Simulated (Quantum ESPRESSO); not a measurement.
# 1T-BiTeBr, 1 layer, stepped through biaxial strain, part 3 of 10

Wanted: a table for 1T-BiTeBr, 1 layer against biaxial strain, and what can be fitted to it.

Quantum ESPRESSO 7.5; plane-wave DFT, PBE, GBRV ultrasoft pseudopotentials.

So far. Step 2 (Variable-cell relaxation of the reference):  The last row is no step: it is a fresh SCF in the final cell with a new plane-wave basis, +0 meV from the row before. Step 3 (Relaxation with pw.x, -4 %): The relaxation lowers the energy by 15 meV an atom.

### 4. Self-consistent run, -4 %

The self-consistent run of this member.

File m0.scf.in:

```
&control
  prefix = 'm0.scf'
  outdir = './out'
  pseudo_dir = './pseudo'
  calculation = 'scf'
  tprnfor = .true.
  tefield = .true.
  dipfield = .true.
/
&system
  ibrav = 0
  nat = 3
  ntyp = 3
  ecutwfc = 40
  ecutrho = 200
  occupations = 'smearing'
  smearing = 'fd'
  degauss = 0.002
  edir = 3
  emaxpos = 0.97
  eopreg = 0.04
  eamp = 0.0
  nbnd = 18
/
&electrons
  conv_thr = 1e-09
  mixing_beta = 0.4
  electron_maxstep = 120
  mixing_mode = 'plain'
/
ATOMIC_SPECIES
  Br  79.9040  br_pbe_v1.4.uspp.F.UPF
  Bi  208.9804  bi_pbe_v1.uspp.F.UPF
  Te  127.6000  te_pbe_v1.uspp.F.UPF
CELL_PARAMETERS angstrom
  4.16974359360000 0.00000000000000 0.00000000000000
  -2.08487179680000 3.61110387936000 0.00000000000000
  0.00000000000000 0.00000000000000 18.11082310000000
ATOMIC_POSITIONS crystal
  Br  0.666666666700 0.333333333300 0.394206060800
  Bi  0.000000000000 0.000000000000 0.499836111600
  Te  0.333333333300 0.666666666700 0.600917426800
K_POINTS automatic
  12 12 1 0 0 0
```

Started as:

```console
> OMP_NUM_THREADS=1 mpirun -n 4 pw.x -nk 4 -in m0.scf.in > m0.scf.out
```

Log:

```text
[banner, memory and clock lines left out]
Program PWSCF v.7.5 starts
[citation notice left out]

[...]
bravais-lattice index     =            0
     lattice parameter (alat)  =       7.8797  a.u.
     unit-cell volume          =    1840.2809 (a.u.)^3
     number of atoms/cell      =            3
     number of atomic types    =            3
     number of electrons       =        28.00
     number of Kohn-Sham states=           18
     kinetic-energy cutoff     =      40.0000  Ry
     charge density cutoff     =     200.0000  Ry
     scf convergence threshold =      1.0E-09
     mixing beta               =       0.4000
     number of iterations used =            8  plain     mixing
     Exchange-correlation= SLA  PW   PBE  PBE
                           (   1   4   3   4   0   0   0)

[...]
PseudoPot. # 1 for Br read from file:
     ./pseudo/br_pbe_v1.4.uspp.F.UPF
     Pseudo is Ultrasoft + core correction, Zval =  7.0
     Generated by new atomic code, or converted to UPF format
     Using radial grid of  879 points,  6 beta functions with:
                l(1) =   0
                l(2) =   0
                l(3) =   1
                l(4) =   1
                l(5) =   2
                l(6) =   2
     Q(r) pseudized with  8 coefficients,  rinner =    1.100   1.100   1.100
                                                       1.100   1.100

     PseudoPot. # 2 for Bi read from file:
     ./pseudo/bi_pbe_v1.uspp.F.UPF
     Pseudo is Ultrasoft + core correction, Zval = 15.0
     Generated by new atomic code, or converted to UPF format
     Using radial grid of  899 points,  6 beta functions with:
                l(1) =   0
                l(2) =   0
                l(3) =   1
                l(4) =   1
                l(5) =   2
                l(6) =   2
     Q(r) pseudized with  6 coefficients,  rinner =    1.000   1.000   1.000
                                                       1.000   1.000

     PseudoPot. # 3 for Te read from file:
     ./pseudo/te_pbe_v1.uspp.F.UPF
     Pseudo is Ultrasoft + core correction, Zval =  6.0
     Generated by new atomic code, or converted to UPF format
     Using radial grid of  891 points,  5 beta functions with:
                l(1) =   0
                l(2) =   0
                l(3) =   1
                l(4) =   1
                l(5) =   2
     Q(r) pseudized with  6 coefficients,  rinner =    1.800   1.800   1.800
                                                       1.800   1.800

     atomic species   valence    mass     pseudopotential
     Br                7.00    79.90400     Br( 1.00)
     Bi               15.00   208.98040     Bi( 1.00)
     Te                6.00   127.60000     Te( 1.00)

     No symmetry found

[...]
number of k points=    74  Fermi-Dirac smearing, width (Ry)=  0.0020
[...]
Dense  grid:    87917 G-vectors     FFT dimensions: (  36,  36, 160)

     Smooth grid:    62837 G-vectors     FFT dimensions: (  32,  32, 144)

     Check: negative core charge=   -0.000003

     Initial potential from superposition of free atoms

     starting charge      26.9997, renormalised to      28.0000

     negative rho (up, down):  4.733E-02 0.000E+00

     Adding external electric field

     Computed dipole along edir(3) :
        Dipole                0.1692 Ry au,          0.4302 Debye
        Dipole field          0.0012 Ry au,

        Potential amp.       -0.0759 Ry
        Total length         32.8555 bohr

     Starting wfcs are   17 randomized atomic wfcs +    1 random wfcs

     per-process dynamical memory:    94.1 Mb

     Self-consistent Calculation

     iteration #  1     ecut=    40.00 Ry     beta= 0.40
     Davidson diagonalization with overlap
     ethr =  1.00E-02,  avg # of iterations =  5.9

     negative rho (up, down):  4.514E-02 0.000E+00

     Adding external electric field

     Computed dipole along edir(3) :
        Dipole               -0.4604 Ry au,         -1.1702 Debye
        Dipole field         -0.0031 Ry au,

        Potential amp.        0.2066 Ry
        Total length         32.8555 bohr

     total energy              =    -258.64625315 Ry
     estimated scf accuracy    <       0.35197684 Ry

     iteration #  2     ecut=    40.00 Ry     beta= 0.40
[...]
negative rho (up, down):  4.545E-02 0.000E+00

[...]
Dipole                0.3369 Ry au,          0.8563 Debye
[...]
total energy              =    -258.56632560 Ry
     estimated scf accuracy    <       1.29383622 Ry

     iteration #  3     ecut=    40.00 Ry     beta= 0.40
[...]
negative rho (up, down):  4.545E-02 0.000E+00

[...]
Dipole                0.0982 Ry au,          0.2496 Debye
[...]
total energy              =    -258.70716818 Ry
     estimated scf accuracy    <       0.17460176 Ry

     iteration #  4     ecut=    40.00 Ry     beta= 0.40
[...]
negative rho (up, down):  4.545E-02 0.000E+00

[...]
Dipole                0.1384 Ry au,          0.3518 Debye
[...]
total energy              =    -258.72264426 Ry
     estimated scf accuracy    <       0.00953073 Ry

     iteration #  5     ecut=    40.00 Ry     beta= 0.40
[...]
negative rho (up, down):  4.568E-02 0.000E+00

[...]
Dipole                0.1555 Ry au,          0.3954 Debye
[...]
total energy              =    -258.72369371 Ry
     estimated scf accuracy    <       0.00093629 Ry

     iteration #  6     ecut=    40.00 Ry     beta= 0.40
[...]
negative rho (up, down):  4.569E-02 0.000E+00

[...]
Dipole                0.1442 Ry au,          0.3665 Debye
[...]
total energy              =    -258.72384392 Ry
     estimated scf accuracy    <       0.00062561 Ry

[...]
iteration # 10     ecut=    40.00 Ry     beta= 0.40
[...]
negative rho (up, down):  4.570E-02 0.000E+00

[...]
Dipole                0.1445 Ry au,          0.3672 Debye
[...]
total energy              =    -258.72394795 Ry
     estimated scf accuracy    <       0.00000032 Ry

     iteration # 11     ecut=    40.00 Ry     beta= 0.40
[...]
negative rho (up, down):  4.570E-02 0.000E+00

[...]
Dipole                0.1444 Ry au,          0.3670 Debye
[...]
total energy              =    -258.72394799 Ry
     estimated scf accuracy    <       0.00000007 Ry

     iteration # 12     ecut=    40.00 Ry     beta= 0.40
[...]
negative rho (up, down):  4.570E-02 0.000E+00

[...]
Dipole                0.1444 Ry au,          0.3671 Debye
[...]
total energy              =    -258.72394800 Ry
     estimated scf accuracy    <          8.3E-09 Ry

     iteration # 13     ecut=    40.00 Ry     beta= 0.40
[...]
negative rho (up, down):  4.570E-02 0.000E+00

[...]
Dipole                0.1444 Ry au,          0.3670 Debye
[...]
End of self-consistent calculation

          k = 0.0000 0.0000 0.0000 (  7803 PWs)   bands (ev):

   -24.1793 -24.1793 -24.1582 -24.1514 -24.1514 -15.9599 -13.6093  -9.9220
    -3.7309  -3.1566  -3.1566  -2.2162  -1.7744  -1.7744   0.2088   0.9785
     0.9785   3.2696

          k = 0.0000 0.0962 0.0000 (  7805 PWs)   bands (ev):

   -24.1797 -24.1777 -24.1573 -24.1525 -24.1516 -15.9326 -13.5580  -9.9501
    -3.7632  -3.4212  -3.2235  -2.4581  -1.8558  -1.7982   0.5403   0.9545
     1.0891   3.3718

[...]
the Fermi energy is    -0.7472 ev

!    total energy              =    -258.72394799 Ry
     estimated scf accuracy    <          2.2E-10 Ry
     smearing contrib. (-TS)   =      -0.00000000 Ry
     internal energy E=F+TS    =    -258.72394799 Ry

     The total energy is F=E-TS. E is the sum of the following terms:
     one-electron contribution =    -623.08259490 Ry
     hartree contribution      =     317.82780484 Ry
     xc contribution           =    -105.16441027 Ry
     ewald contribution        =     151.69510997 Ry
     electric field correction =       0.00014236 Ry

     convergence has been achieved in  13 iterations

     negative rho (up, down):  4.570E-02 0.000E+00

     Forces acting on atoms (cartesian axes, Ry/au):

     atom    1 type  1   force =    -0.00000002   -0.00000003    0.00076887
     atom    2 type  2   force =    -0.00000002    0.00000004   -0.00072281
     atom    3 type  3   force =     0.00000004   -0.00000001   -0.00004606

     Total force =     0.001056     Total SCF correction =     0.000036

[...]
```

Elapsed: 46 s, on 4 MPI ranks of Arm Neoverse V2, shared host; peak memory 0.65 GiB.

Numbers from this step:

| Quantity | Value |
| --- | --- |
| free energy | -3520.1186 eV |
| Fermi energy | -0.7472 eV |
| dipole along the normal | 0.07641 e·Å |
| valence top, on the run's zero | -1.740 eV |
| conduction bottom, on the run's zero | 0.2088 eV |
| gap by band count | 1.949 eV |

### 5. Electrostatic potential, -4 %

plot_num = 11 writes the bare and Hartree potential, from which vacuum levels or, in a crystal, the mean potential are read.

File m0.pot.in:

```
&inputpp
  prefix = 'm0.scf'
  outdir = './out'
  filplot = 'm0.pot.dat'
  plot_num = 11
/
```

Started as:

```console
> OMP_NUM_THREADS=1 mpirun -n 4 pp.x -in m0.pot.in > m0.pot.out
```

Log:

```text
[banner, memory and clock lines left out]
Program POST-PROC v.7.5 starts

          URL

     ./out/m0.scf.save/

     IMPORTANT: XC functional enforced from input :
     Exchange-correlation= PBE
                           (   1   4   3   4   0   0   0)
     Any further DFT definition will be discarded
     Please, verify this is what you really want

     Check: negative core charge=   -0.000003

     negative rho (up, down):  4.570E-02 0.000E+00

     Adding external electric field

     Computed dipole along edir(3) :
        Dipole                0.1444 Ry au,          0.3670 Debye
        Dipole field          0.0010 Ry au,

        Potential amp.       -0.0648 Ry
        Total length         32.8555 bohr

     Calling punch_plot, plot_num =  11

     Adding external electric field

     Computed dipole along edir(3) :
        Dipole                0.1444 Ry au,          0.3670 Debye
        Dipole field          0.0010 Ry au,

        Potential amp.       -0.0648 Ry
        Total length         32.8555 bohr

     Writing data to file  m0.pot.dat
     Message from routine chdens:
     namelist plot not found or invalid, exiting
```

It took 1.1 s on 4 MPI ranks; peak memory 0.11 GiB.

This step gave:

| Property | Result |
| --- | --- |
| slope of the potential above | 1.46e-4 eV/Å |
| upper vacuum line continued to the top atoms, over the valence top | 5.533 eV |
| slope of the potential below | -4.00e-5 eV/Å |
| lower vacuum line continued to the bottom atoms, over the valence top | 6.452 eV |
| vacuum level at the upper face over the valence top of the mesh | 5.534 eV |
| vacuum level at the lower face over the valence top of the mesh | 6.452 eV |

Electrostatic potential energy of an electron, with the sawtooth; zero at the highest filled level of the SCF mesh. The potential energy, planar mean by z:

```csv
z (Å),"potential energy, planar mean (eV)"
0.0,6.22
0.5,6.45
1.0,6.45
1.5,6.45
2.0,6.45
2.5,6.45
3.0,6.45
3.5,6.45
4.0,6.45
4.5,6.44
5.0,6.41
5.5,6.25
6.0,5.45
6.5,2.03
7.0,7.41
7.5,2.56
8.0,0.145
8.5,-5.66
9.0,-12.4
9.5,-8.17
10.0,-1.26
10.5,11.5
11.0,17.0
11.5,6.71
12.0,3.47
12.5,5.02
13.0,5.41
13.5,5.50
14.0,5.53
14.5,5.53
15.0,5.53
15.5,5.53
16.0,5.53
16.5,5.53
17.0,5.53
17.5,5.53
```

(Part 3 of 10 ends here.)

[Logs are printed without paths, hosts, clocks, repeated set-up lines and the standing remarks that a program may print on its own settings, such as how far it seeks lower states.]

[Hosts, paths, dates, database ids (printed as entryN), source tags and the programs' standing remarks are cut or masked in the printed files.]

[Maps of the electrostatic potential energy from the unnamed code leave out the sawtooth potential of an applied field or a dipole correction, so their vacuum need not be flat; planar profiles and work functions include it.]
